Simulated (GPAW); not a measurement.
```
Geometry or basis: what sets the conductance of a Li chain with one Pt atom in l
1.0
     9.00000    0.00000    0.00000
     0.00000    9.00000    0.00000
     0.00000    0.00000   37.56600
Li Pt
12 1
Direct
  0.50000 0.50000 0.03926
  0.50000 0.50000 0.11779
  0.50000 0.50000 0.19632
  0.50000 0.50000 0.27485
  0.50000 0.50000 0.35338
  0.50000 0.50000 0.43876
  0.50000 0.50000 0.56124
  0.50000 0.50000 0.64662
  0.50000 0.50000 0.72515
  0.50000 0.50000 0.80368
  0.50000 0.50000 0.88221
  0.50000 0.50000 0.96074
  0.50000 0.50000 0.50000
# method: GPAW LCAO, PAW setups; Landauer transmission from Green's functions with principal layers (ASE), zero bias (and 2 further levels or steps)
# program: GPAW 26.7.0
# settings of one run: DZP basis, PBE, grid spacing 0.2 Å, smearing width 0.1 eV, energies (-2, 2, 0.025) eV, broadening 0.0001 eV, 1×1×2 SCF mesh, 13 k-points along the leads, period 8.85 Å, temperature 300 K, bias (0.1, 0.2, 0.5, 1, 1.5, 2) V
# cost: 7 runs, 6.8 min in all on 1 thread of Arm Neoverse V2, shared host (the runs of this entry)
# notes: The leads kept an estimated spacing and the cell its length, so the junction may be under some tension or compression. The geometry comes from the orbital basis, which tends to overbind, and kept the symmetry of the start, so a structure of lower symmetry may lie lower. The run had no spin polarisation, so a magnetic state, which chains and small molecules with open shells often have, wasn’t tested. Spin-orbit coupling is left out, which matters for the heavy atoms here. The currents use the zero-bias T(E) throughout, which holds only while the bias is small against the distance to the nearest feature.
# conductance: 0.167 G₀
# transmission at the Fermi level, mean of the spins: 0.167
# thermopower: 5.03 μV/K
# open channels of the lead there: 1
```

```
ethane-1,2-dithiol between two Ag chains: relaxation, then transmission at sever
1.0
     9.32754    0.00000    0.00000
     0.00000    9.00000    0.00000
     0.00000    0.00000   41.85172
Ag S H C
14 2 4 2
Direct
  0.50000 0.50000 0.03178
  0.50000 0.50000 0.09534
  0.50000 0.50000 0.15889
  0.50000 0.50000 0.22245
  0.50000 0.50000 0.28601
  0.50000 0.50000 0.34957
  0.49908 0.49803 0.41442
  0.50092 0.50197 0.58558
  0.50000 0.50000 0.65043
  0.50000 0.50000 0.71399
  0.50000 0.50000 0.77755
  0.50000 0.50000 0.84111
  0.50000 0.50000 0.90466
  0.50000 0.50000 0.96822
  0.37086 0.40697 0.45906
  0.62914 0.59303 0.54094
  0.65532 0.51579 0.48687
  0.40887 0.63716 0.48958
  0.59113 0.36284 0.51042
  0.34468 0.48421 0.51313
  0.42327 0.51609 0.49414
  0.57673 0.48391 0.50586
# method: GPAW LCAO, PAW setups; Landauer transmission from Green's functions with principal layers (ASE), zero bias (and 2 further levels or steps)
# program: GPAW 26.7.0
# settings of one run: DZP basis, PBE, grid spacing 0.2 Å, smearing width 0.1 eV, energies (-2, 2, 0.025) eV, broadening 0.0001 eV, 1×1×2 SCF mesh, 11 k-points along the leads, period 10.64 Å, temperature 300 K, bias (0.1, 0.2, 0.5, 1, 1.5, 2) V
# cost: 7 runs, 21 min in all on 1 thread of Arm Neoverse V2, shared host (the runs of this entry)
# notes: The leads kept an estimated spacing and the cell its length, so the junction may be under some tension or compression. The geometry comes from the orbital basis, which tends to overbind, and kept the symmetry of the start, so a structure of lower symmetry may lie lower. Semilocal functionals put molecular levels too near the Fermi level, so such conductances usually come out too high, and chain electrodes have a sharper density of states than real ones. The currents use the zero-bias T(E) throughout, which holds only while the bias is small against the distance to the nearest feature.
# conductance: 0.00837 G₀
# transmission at the Fermi level, mean of the spins: 0.00831
```

[Logs are printed without paths, hosts, clocks, repeated set-up lines and the standing remarks that a program may print on its own settings, such as how far it seeks lower states.]

[Hosts, paths, dates, database ids (printed as entryN), source tags and the programs' standing remarks are cut or masked in the printed files.]
